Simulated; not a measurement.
# F on Ca(111): change of the work function, part 2 of 5

Wanted: Δφ(θ) for F/Ca(111), starting from the bridge site.

Plane-wave DFT, RPBE, built-in PAW (the session's first sound run).

So far, work function, upper face (eV): step 2 (the clean slab) 2.94.

## Step 3: The covered slab, k-mesh 3×3×1, coverage 0.111 ML

System of this step: Ca36F (F/Ca(111)). The cell holds 37 atoms: 36 Ca and 1 F. Its edges and angles: a = 11.837 Å, b = 11.837 Å, c = 28.909 Å, α = 90.0°, β = 90.0°, γ = 60.0°. Vacuum lies along c.

The clean slab as it ended is repeated in the plane and the adsorbate is set on one face; the cell's size fixes the coverage, and the k-mesh shrinks with it to keep the sampling density about even. Adsorbate and upper layers relax, since the dipole depends on the height.

Contents of input.yaml:

```yaml
crystal:
  lattice:
    - [11.8369675171, 0.0, 0.0]
    - [5.9184837585, 10.2511145735, 0.0]
    - [0.0, 0.0, 28.9090996399]
  atoms:
    - { symbol: Ca, position: [0.0, 0.0, 0.3113206607] }
    - { symbol: Ca, position: [0.1111111111, 0.1111111111, 0.4227601224] }
    - { symbol: Ca, position: [0.2222222222, 0.2222222222, 0.5354079119] }
    - { symbol: Ca, position: [0.0, 0.0, 0.6457967328] }
    - { symbol: Ca, position: [0.0, 0.3333333333, 0.3113206607] }
    - { symbol: Ca, position: [0.1111111111, 0.4444444444, 0.4227601224] }
    - { symbol: Ca, position: [0.2222222222, 0.5555555556, 0.5354079119] }
    - { symbol: Ca, position: [0.0, 0.3333333333, 0.6457967328] }
    - { symbol: Ca, position: [0.0, 0.6666666667, 0.3113206607] }
    - { symbol: Ca, position: [0.1111111111, 0.7777777778, 0.4227601224] }
    - { symbol: Ca, position: [0.2222222222, 0.8888888889, 0.5354079119] }
    - { symbol: Ca, position: [0.0, 0.6666666667, 0.6457967328] }
    - { symbol: Ca, position: [0.3333333333, 0.0, 0.3113206607] }
    - { symbol: Ca, position: [0.4444444444, 0.1111111111, 0.4227601224] }
    - { symbol: Ca, position: [0.5555555556, 0.2222222222, 0.5354079119] }
    - { symbol: Ca, position: [0.3333333333, 0.0, 0.6457967328] }
    - { symbol: Ca, position: [0.3333333333, 0.3333333333, 0.3113206607] }
    - { symbol: Ca, position: [0.4444444444, 0.4444444444, 0.4227601224] }
    - { symbol: Ca, position: [0.5555555556, 0.5555555556, 0.5354079119] }
    - { symbol: Ca, position: [0.3333333333, 0.3333333333, 0.6457967328] }
    - { symbol: Ca, position: [0.3333333333, 0.6666666667, 0.3113206607] }
    - { symbol: Ca, position: [0.4444444444, 0.7777777778, 0.4227601224] }
    - { symbol: Ca, position: [0.5555555556, 0.8888888889, 0.5354079119] }
    - { symbol: Ca, position: [0.3333333333, 0.6666666667, 0.6457967328] }
    - { symbol: Ca, position: [0.6666666667, 0.0, 0.3113206607] }
    - { symbol: Ca, position: [0.7777777778, 0.1111111111, 0.4227601224] }
    - { symbol: Ca, position: [0.8888888889, 0.2222222222, 0.5354079119] }
    - { symbol: Ca, position: [0.6666666667, 0.0, 0.6457967328] }
    - { symbol: Ca, position: [0.6666666667, 0.3333333333, 0.3113206607] }
    - { symbol: Ca, position: [0.7777777778, 0.4444444444, 0.4227601224] }
    - { symbol: Ca, position: [0.8888888889, 0.5555555556, 0.5354079119] }
    - { symbol: Ca, position: [0.6666666667, 0.3333333333, 0.6457967328] }
    - { symbol: Ca, position: [0.6666666667, 0.6666666667, 0.3113206607] }
    - { symbol: Ca, position: [0.7777777778, 0.7777777778, 0.4227601224] }
    - { symbol: Ca, position: [0.8888888889, 0.8888888889, 0.5354079119] }
    - { symbol: Ca, position: [0.6666666667, 0.6666666667, 0.6457967328] }
    - { symbol: F, position: [0.1666666667, 0.0, 0.6886793393] }
kpoints:
  mp_grid: { grid: [3, 3, 1] }
hamiltonian:
  xc: rpbe
scf:
  occupations: { method: fermi_dirac, width: 0.1 }
  convergence: { dr2_threshold: 1.0e-08 }
efield:
  axis: 3
  dipole_correction: true
  ramp_position: 0.97
  ramp_width: 0.06
relax:
  f_tol: 0.02
  max_steps: 60
  constraints:
    - { sites: [0, 1, 4, 5, 8, 9, 12, 13, 16, 17, 20, 21, 24, 25, 28, 29, 32, 33] }
output:
  bader: true
  write_potential: true
  write_density: true
  volumetric_format: npy
```

On the command line:

```console
$ dft run input.yaml --threads 4 --pin off --max-ram 12288MiB --backend cpu --events-out ev --progress --plain --runs-dir out
```

Numbers of over 12 decimals in the logs are rounded to 6 here.

What it wrote:

```text
[...]
Crystal: 37 atoms, lattice volume = 3507.891 Å³
Basis set: ecut = 420 eV, 68641 PW (Γ), exchange–correlation on 160×160×400 points (8 copies of the dense FFT grid, shifted against one another)
Bands: 221, of which v1, the nominal top of the filled ones, is band 184 counted from 1 (183 counted from 0)
Symmetry: 2 space group operations
[...]
k-points: 4 of 9 (time reversal used)
[...]
SCF iter   1: F=—  HF=-66371.262281 eV  |F-HF|=—  |Δ(HF+E_count)|=         —  Δρ=2.19e-3  dr2=4.76e0  ethr=1.77e-3  p=-0.061 e·Å  D=-3.16e-3 V/Å  ΔV_dip=0.09 eV  dr2_dipole=2.31e-2  V_vac-E_F(+/−)=2.86/2.77 eV  ⟨swp⟩=24.5  Hψ=5424  notcnv=0
[...]
SCF iter  11: F=-66371.119263 eV  HF=-66371.119263 eV  |F-HF|=1.24e-9  |Δ(HF+E_count)|=   1.19e-7  Δρ=2.19e-7  dr2=7.47e-9  ethr=2.72e-12  p=-0.009 e·Å  D=-4.65e-4 V/Å  ΔV_dip=0.01 eV  dr2_dipole=6.34e-11  V_vac-E_F(+/−)=2.96/2.95 eV  ⟨swp⟩=32.8  Hψ=9261  notcnv=0
SCF 1 converged in 11 iterations: F = -66371.119263 eV  dr2 = 7.47e-9
[...]
relax step   1: F+E_penalty+E_count = -66371.11926262 eV  Δ(F+E_penalty+E_count) = +0.000e0 eV  max|allowed force component| = 6.724e-1 eV/Å  Δτ_max = 0.0000 Å  (11 SCF iters, accepted)
[...]
SCF iter  10: F=-66371.236680 eV  HF=-66371.236680 eV  |F-HF|=1.03e-9  |Δ(HF+E_count)|=   6.08e-9  Δρ=1.95e-7  dr2=2.03e-9  ethr=2.72e-12  p=0.013 e·Å  D=6.96e-4 V/Å  ΔV_dip=-0.02 eV  dr2_dipole=3.09e-12  V_vac-E_F(+/−)=2.93/2.95 eV  ⟨swp⟩=15.0  Hψ=9171  notcnv=0
SCF 2 converged in 10 iterations: F = -66371.236680 eV  dr2 = 2.03e-9
[...]
relax step   2: F+E_penalty+E_count = -66371.23668026 eV  Δ(F+E_penalty+E_count) = -1.174e-1 eV  max|allowed force component| = 1.481e-1 eV/Å  Δτ_max = 0.0827 Å  (10 SCF iters, accepted)
SCF iter   1: F=—  HF=-66371.251177 eV  |F-HF|=—  |Δ(HF+E_count)|=         —  Δρ=4.66e-4  dr2=3.03e-2  ethr=7.15e-5  p=0.013 e·Å  D=6.96e-4 V/Å  ΔV_dip=-0.02 eV  dr2_dipole=9.47e-3  V_vac-E_F(+/−)=2.93/2.95 eV  ⟨swp⟩=12.2  Hψ=2149  notcnv=0
[...]
SCF iter  10: F=-66371.250390 eV  HF=-66371.250390 eV  |F-HF|=1.22e-9  |Δ(HF+E_count)|=   4.95e-9  Δρ=1.94e-7  dr2=2.30e-9  ethr=2.72e-12  p=0.017 e·Å  D=8.66e-4 V/Å  ΔV_dip=-0.03 eV  dr2_dipole=1.16e-10  V_vac-E_F(+/−)=2.92/2.95 eV  ⟨swp⟩=18.0  Hψ=9685  notcnv=0
SCF 3 converged in 10 iterations: F = -66371.250390 eV  dr2 = 2.30e-9
relax step   3: F+E_penalty+E_count = -66371.25038996 eV  Δ(F+E_penalty+E_count) = -1.371e-2 eV  max|allowed force component| = 6.350e-2 eV/Å  Δτ_max = 0.0455 Å  (10 SCF iters, accepted)
[...]
relax step   4: F+E_penalty+E_count = -66371.26752385 eV  Δ(F+E_penalty+E_count) = -1.713e-2 eV  max|allowed force component| = 1.057e-1 eV/Å  Δτ_max = 0.2000 Å  (10 SCF iters, accepted)
[...]
relax step   5: F+E_penalty+E_count = -66371.29169398 eV  Δ(F+E_penalty+E_count) = -2.417e-2 eV  max|allowed force component| = 1.340e-1 eV/Å  Δτ_max = 0.1991 Å  (10 SCF iters, accepted)
[...]
relax step   6: F+E_penalty+E_count = -66371.33353403 eV  Δ(F+E_penalty+E_count) = -4.184e-2 eV  max|allowed force component| = 2.013e-1 eV/Å  Δτ_max = 0.1949 Å  (10 SCF iters, accepted)
[...]
relax step   7: F+E_penalty+E_count = -66371.42519066 eV  Δ(F+E_penalty+E_count) = -9.166e-2 eV  max|allowed force component| = 2.796e-1 eV/Å  Δτ_max = 0.1945 Å  (10 SCF iters, accepted)
[...]
relax step   8: F+E_penalty+E_count = -66371.51554197 eV  Δ(F+E_penalty+E_count) = -9.035e-2 eV  max|allowed force component| = 1.956e-1 eV/Å  Δτ_max = 0.1947 Å  (10 SCF iters, accepted)
[...]
relax step   9: F+E_penalty+E_count = -66371.52806034 eV  Δ(F+E_penalty+E_count) = -1.252e-2 eV  max|allowed force component| = 2.412e-1 eV/Å  Δτ_max = 0.1949 Å  (10 SCF iters, accepted)
SCF iter   1: F=—  HF=-66371.540430 eV  |F-HF|=—  |Δ(HF+E_count)|=         —  Δρ=5.47e-4  dr2=8.78e-2  ethr=1.35e-4  p=0.057 e·Å  D=2.95e-3 V/Å  ΔV_dip=-0.09 eV  dr2_dipole=3.87e-2  V_vac-E_F(+/−)=2.87/2.95 eV  ⟨swp⟩=13.8  Hψ=2205  notcnv=0
[...]
SCF iter  10: F=-66371.540872 eV  HF=-66371.540872 eV  |F-HF|=9.60e-10  |Δ(HF+E_count)|=   1.70e-8  Δρ=2.23e-7  dr2=3.49e-9  ethr=2.72e-12  p=0.056 e·Å  D=2.89e-3 V/Å  ΔV_dip=-0.08 eV  dr2_dipole=5.96e-11  V_vac-E_F(+/−)=2.87/2.95 eV  ⟨swp⟩=26.8  Hψ=11678  notcnv=0
SCF 10 converged in 10 iterations: F = -66371.540872 eV  dr2 = 3.49e-9
relax step  10: F+E_penalty+E_count = -66371.54087249 eV  Δ(F+E_penalty+E_count) = -1.281e-2 eV  max|allowed force component| = 1.309e-2 eV/Å  Δτ_max = 0.0713 Å  (10 SCF iters, accepted)
NSCF: frozen V_eff on 4 k-points
the band table was solved once a step of the walk had ended and its energy, with any forces and stress, was formed, with the checks that follow a solve (3282 applications of the Hamiltonian). They found nothing against the state; the energy, forces and stress were not computed again (output.eigenvalues in the input reference)
[...]
SCF converged after 10 iterations
Free energy (F): -66371.540872 eV
[...]
Internal energy: -66369.834575 eV  (E = F + TS)
E sigma→0 (E₀):  -66370.687724 eV
Entropy (-TS):   -1.706297 eV (-46.116 meV/atom)
Fermi energy:    0.690653 eV
Dipole field:    D = 0.002888 V/Å  (p = 0.055977 e·Å, saw-weighted, corrected)
Work function:   Φ+ = 2.8650 eV   Φ− = 2.9485 eV
[...]
--- Forces (eV/Å), atoms counted from 1 ---
  atom   1  Ca     0.00256943    -0.00156373     0.02794869
  atom   2  Ca    -0.00000000     0.03363334    -0.05462159
  atom   3  Ca     0.00063943     0.00085261    -0.00002377
  atom   4  Ca    -0.00409068     0.00209388     0.00689422
  atom   5  Ca     0.00000000    -0.00236585     0.02918476
  atom   6  Ca     0.01124661    -0.00358649    -0.02000643
  atom   7  Ca    -0.00126074    -0.00213796    -0.00056745
  atom   8  Ca    -0.00000000     0.00406058    -0.00458198
  atom   9  Ca     0.00193118     0.00101708     0.02920736
  atom  10  Ca    -0.02515189    -0.01200546    -0.05321484
  atom  11  Ca     0.00000000    -0.00103432    -0.00988786
  atom  12  Ca    -0.00417417    -0.00423940    -0.00173092
  atom  13  Ca    -0.00256943    -0.00156373     0.02794869
  atom  14  Ca    -0.01165400    -0.00327922    -0.00716619
  atom  15  Ca    -0.00000000     0.00127543     0.00234432
  atom  16  Ca     0.00409068     0.00209388     0.00689422
  atom  17  Ca     0.00001303    -0.00006725     0.03028376
  atom  18  Ca    -0.00000000     0.01619893    -0.00725695
  atom  19  Ca     0.00126074    -0.00213796    -0.00056745
  atom  20  Ca    -0.00077639    -0.00266453    -0.00514659
  atom  21  Ca    -0.00000000     0.00291215     0.02793902
  atom  22  Ca     0.02515189    -0.01200546    -0.05321484
  atom  23  Ca     0.00140429    -0.00132447     0.00014747
  atom  24  Ca     0.00000000    -0.01309050     0.00605022
  atom  25  Ca     0.00000000    -0.00010137     0.03028519
  atom  26  Ca     0.01165400    -0.00327922    -0.00716619
  atom  27  Ca    -0.00063943     0.00085261    -0.00002377
  atom  28  Ca     0.00000000    -0.00156498    -0.00363620
  atom  29  Ca    -0.00001303    -0.00006725     0.03028376
  atom  30  Ca    -0.01124661    -0.00358649    -0.02000643
  atom  31  Ca     0.00000000    -0.00229834    -0.00021640
  atom  32  Ca     0.00077639    -0.00266453    -0.00514659
  atom  33  Ca    -0.00193118     0.00101708     0.02920736
  atom  34  Ca    -0.00000000     0.01677646    -0.02191637
  atom  35  Ca    -0.00140429    -0.00132447     0.00014747
  atom  36  Ca     0.00417417    -0.00423940    -0.00173092
  atom  37  F      0.00000000    -0.00060703    -0.00693635
  max |Σ_I F_I| component: 1.54e-5 eV/Å
--- Band table (eV) ---
  k-point 0: bands = [... 180 lower, 0.5789, 0.5789, 0.5998, 0.7677, 0.7679, 0.7793, 0.8430, 0.9262, ... 33 higher]
  k-point 1: bands = [... 180 lower, 0.6245, 0.6563, 0.6590, 0.7234, 0.7549, 0.7592, 0.7899, 0.8805, ... 33 higher]
  k-point 2: bands = [... 180 lower, 0.6244, 0.6563, 0.6587, 0.7183, 0.7546, 0.7600, 0.7902, 0.8807, ... 33 higher]
  k-point 3: bands = [... 180 lower, 0.2957, 0.7012, 0.7042, 0.7095, 0.7144, 0.7214, 0.7331, 0.7520, ... 33 higher]
--- Relaxed structure (10 steps of the walk, 10 accepted, 0 SCFs on fresh bases) ---
  F+E_penalty+E_count = -66371.54087249 eV   max|allowed force component| = 1.309e-2 eV/Å
  atoms:
    - { symbol: Ca, position: [1.666665735602548e-11, 0, 0.311321] }
    - { symbol: Ca, position: [0.111111, 0.111111, 0.422760] }
    - { symbol: Ca, position: [0.221674, 0.222854, 0.536399] }
    - { symbol: Ca, position: [0.00799746, -0.00206532, 0.646820] }
    - { symbol: Ca, position: [1.6666640290097234e-11, 0.3333333333, 0.311321] }
    - { symbol: Ca, position: [0.111111, 0.444444, 0.422760] }
    - { symbol: Ca, position: [0.221735, 0.557917, 0.536384] }
    - { symbol: Ca, position: [-0.00263169, 0.338597, 0.645000] }
    - { symbol: Ca, position: [-3.33333360913457e-11, 0.6666666667, 0.311321] }
    - { symbol: Ca, position: [0.111111, 0.7777777778, 0.422760] }
    - { symbol: Ca, position: [0.221424, 0.890486, 0.531662] }
    - { symbol: Ca, position: [-0.00264382, 0.667864, 0.644907] }
    - { symbol: Ca, position: [0.333333, 0.0, 0.311321] }
    - { symbol: Ca, position: [0.444444, 0.1111111111, 0.422760] }
    - { symbol: Ca, position: [0.554794, 0.223745, 0.535584] }
    - { symbol: Ca, position: [0.327401, -0.00206532, 0.646820] }
    - { symbol: Ca, position: [0.333333, 0.333333, 0.311321] }
    - { symbol: Ca, position: [0.444444, 0.444444, 0.422760] }
    - { symbol: Ca, position: [0.553681, 0.557917, 0.536384] }
    - { symbol: Ca, position: [0.332027, 0.336020, 0.646735] }
    - { symbol: Ca, position: [0.333333, 0.666667, 0.311321] }
    - { symbol: Ca, position: [0.444444, 0.7777777778, 0.422760] }
    - { symbol: Ca, position: [0.553685, 0.890822, 0.536344] }
    - { symbol: Ca, position: [0.327208, 0.678918, 0.646828] }
    - { symbol: Ca, position: [0.666667, 0, 0.311321] }
    - { symbol: Ca, position: [0.777778, 0.111111, 0.422760] }
    - { symbol: Ca, position: [0.888805, 0.222854, 0.536399] }
    - { symbol: Ca, position: [0.665406, 0.00252064, 0.646655] }
    - { symbol: Ca, position: [0.666667, 0.333333, 0.311321] }
    - { symbol: Ca, position: [0.777778, 0.444444, 0.422760] }
    - { symbol: Ca, position: [0.888043, 0.557247, 0.534684] }
    - { symbol: Ca, position: [0.665286, 0.336020, 0.646735] }
    - { symbol: Ca, position: [0.666667, 0.666667, 0.311321] }
    - { symbol: Ca, position: [0.777778, 0.7777777778, 0.422760] }
    - { symbol: Ca, position: [0.888826, 0.890822, 0.536344] }
    - { symbol: Ca, position: [0.668113, 0.667864, 0.644907] }
    - { symbol: F, position: [0.220825, -0.108316, 0.673001] }
--- Bader charges: 37 sites ---
  site symbol  charge [e]  shift [e] shared [e]
     0     Ca     -0.0461     0.0000    -0.1114
     1     Ca      0.2274     0.0000     0.1393
     2     Ca      0.3072     0.0000     0.2594
     3     Ca      0.0099     0.0001     0.0099
     4     Ca     -0.0317     0.0000    -0.1045
     5     Ca      0.1472     0.0000     0.0511
     6     Ca      0.3039     0.0000     0.2562
     7     Ca     -0.0382     0.0000    -0.0869
     8     Ca     -0.0318     0.0000    -0.1046
     9     Ca      0.2259     0.0000     0.1353
    10     Ca     -0.1278     0.0000    -0.1330
    11     Ca     -0.0421     0.0000    -0.0935
    12     Ca     -0.0460     0.0000    -0.1113
    13     Ca      0.2243     0.0000     0.1491
    14     Ca      0.1982     0.0000     0.1850
    15     Ca      0.0100     0.0001     0.0100
    16     Ca     -0.0343     0.0000    -0.1049
    17     Ca      0.1984     0.0000     0.1228
    18     Ca      0.3039     0.0000     0.2563
    19     Ca     -0.1705     0.0000    -0.1904
    20     Ca     -0.0459     0.0000    -0.1114
    21     Ca      0.2259     0.0000     0.1360
    22     Ca      0.2923     0.0000     0.2467
    23     Ca      0.0164     0.0001     0.0164
    24     Ca     -0.0351     0.0000    -0.1053
    25     Ca      0.2242     0.0000     0.1490
    26     Ca      0.3071     0.0000     0.2594
    27     Ca     -0.1707     0.0000    -0.1896
    28     Ca     -0.0343     0.0000    -0.1050
    29     Ca      0.1472     0.0000     0.0511
    30     Ca      0.3192     0.0000     0.1433
    31     Ca     -0.1704     0.0000    -0.1904
    32     Ca     -0.0318     0.0000    -0.1045
    33     Ca      0.1445     0.0000     0.0512
    34     Ca      0.2923     0.0000     0.2467
    35     Ca     -0.0421     0.0000    -0.0935
    36      F     -0.9339     0.0003    -0.9339
  maxima off the nuclei: 25, with 2.0927 electrons
  on the straight line to a nucleus their density falls by 9.8e-5 to 2.4e-3 of itself; PAW files or a low cutoff
  can make one that falls by little (a run on other files and one at a higher cutoff tell): if they did, read the shared
  charge, to which what the maxima have on the atom's side is counted
  estimated error of the sums over rays = 5.5e-4 e
```

Run time: 47 min. Hardware: 4 threads of Intel Xeon Platinum 8259CL at 2.50GHz (Skylake/Cascade Lake), shared host; peak memory 9.9 GiB; 2.2 h of CPU time.

This run has no spin polarisation although its electron count is odd.

Relaxation path:

```csv
step,energy less that of the first step (eV),largest force component (eV/Å)
1,0.0000,0.6724
2,-0.1174,0.1481
3,-0.1311,0.0635
4,-0.1483,0.1057
5,-0.1724,0.1340
6,-0.2143,0.2013
7,-0.3059,0.2796
8,-0.3963,0.1956
9,-0.4088,0.2412
10,-0.4216,0.0131
```

The run keeps the 2 symmetry operations that it works with, so distortions that break them were not tested.

The atoms that moved most (Å):

```csv
atom,dx,dy,dz,length
F37,0.000,-1.110,-0.453,1.199
Ca24,0.000,0.126,0.030,0.129
Ca11,0.000,0.016,-0.108,0.110
Ca16,-0.082,-0.021,0.030,0.090
Ca4,0.082,-0.021,0.030,0.090
Ca8,0.000,0.054,-0.023,0.059
Ca32,0.000,0.028,0.027,0.039
Ca20,0.000,0.028,0.027,0.039
```

Final coordinates:

```xyz
37
Lattice="11.8370 0.0000 0.0000 5.9185 10.2511 0.0000 0.0000 0.0000 28.9091" Properties=species:S:1:pos:R:3
Ca    0.0000    0.0000    9.0000
Ca    1.9728    1.1390   12.2216
Ca    3.9429    2.2845   15.5068
Ca    0.0824   -0.0212   18.6990
Ca    1.9728    3.4170    9.0000
Ca    3.9457    4.5561   12.2216
Ca    5.9267    5.7193   15.5064
Ca    1.9728    3.4710   18.6464
Ca    3.9457    6.8341    9.0000
Ca    5.9185    7.9731   12.2216
Ca    7.8913    9.1285   15.3699
Ca    3.9214    6.8464   18.6437
Ca    3.9457    0.0000    9.0000
Ca    5.9185    1.1390   12.2216
Ca    7.8913    2.2936   15.4833
Ca    3.8632   -0.0212   18.6990
Ca    5.9185    3.4170    9.0000
Ca    7.8913    4.5561   12.2216
Ca    9.8559    5.7193   15.5064
Ca    5.9189    3.4446   18.6965
Ca    7.8913    6.8341    9.0000
Ca    9.8641    7.9731   12.2216
Ca   11.8263    9.1319   15.5052
Ca    7.8913    6.9597   18.6992
Ca    7.8913    0.0000    9.0000
Ca    9.8641    1.1390   12.2216
Ca   11.8397    2.2845   15.5068
Ca    7.8913    0.0258   18.6942
Ca    9.8641    3.4170    9.0000
Ca   11.8370    4.5561   12.2216
Ca   13.8098    5.7124   15.4572
Ca    9.8637    3.4446   18.6965
Ca   11.8370    6.8341    9.0000
Ca   13.8098    7.9731   12.2216
Ca   15.7933    9.1319   15.5052
Ca   11.8612    6.8464   18.6437
F     1.9728   -1.1104   19.4558
```

Numbers from this step:

- energy at zero smearing: -66370.6877 eV
- work function, upper face: 2.865 eV
- work function, lower face: 2.949 eV
- dipole along the normal: 0.05598 e·Å
- step between the vacuum levels: -0.08347 eV

Running mean over 3.222 Å of the planar mean; the ramp of the sawtooth is left out. Electron's electrostatic potential energy less the Fermi level against z:

```csv
z (Å),electron's electrostatic potential energy less the Fermi level (eV)
3.5,2.94
4.0,2.94
4.5,2.92
5.0,2.89
5.5,2.79
6.0,2.57
6.5,2.09
7.0,0.963
7.5,-0.873
8.0,-2.40
8.5,-3.03
9.0,-3.15
9.5,-3.08
10.0,-2.98
10.5,-2.94
11.0,-2.93
11.5,-2.93
12.0,-2.93
12.5,-2.92
13.0,-2.88
13.5,-2.81
14.0,-2.78
14.5,-2.85
15.0,-2.89
15.5,-2.92
16.0,-2.93
16.5,-2.97
17.0,-3.02
17.5,-3.05
18.0,-3.15
18.5,-3.27
19.0,-3.24
19.5,-2.86
20.0,-1.67
20.5,0.191
21.0,1.66
21.5,2.37
22.0,2.66
22.5,2.78
23.0,2.83
23.5,2.85
24.0,2.86
24.5,2.86
25.0,2.86
25.5,2.86
```

The relaxation took 10 steps and lowered the energy by 0.42 eV; the largest force on the free atoms ends at 0.013 eV/Å.

The covered face has 2.87 eV, -0.08 eV against the clean one; the bare back face has moved by -0.00 eV, a measure of how thin the slab is.

(Continued in part 3 of 5.)

[Logs are printed without paths, hosts, clocks, repeated set-up lines and the standing remarks that a program may print on its own settings, such as how far it seeks lower states.]

[Hosts, paths, dates, database ids (printed as entryN), source tags and the programs' standing remarks are cut or masked in the printed files.]

[Maps of the electrostatic potential energy from the program leave out the sawtooth potential of an applied field or a dipole correction, so their vacuum need not be flat; planar profiles and work functions include it.]
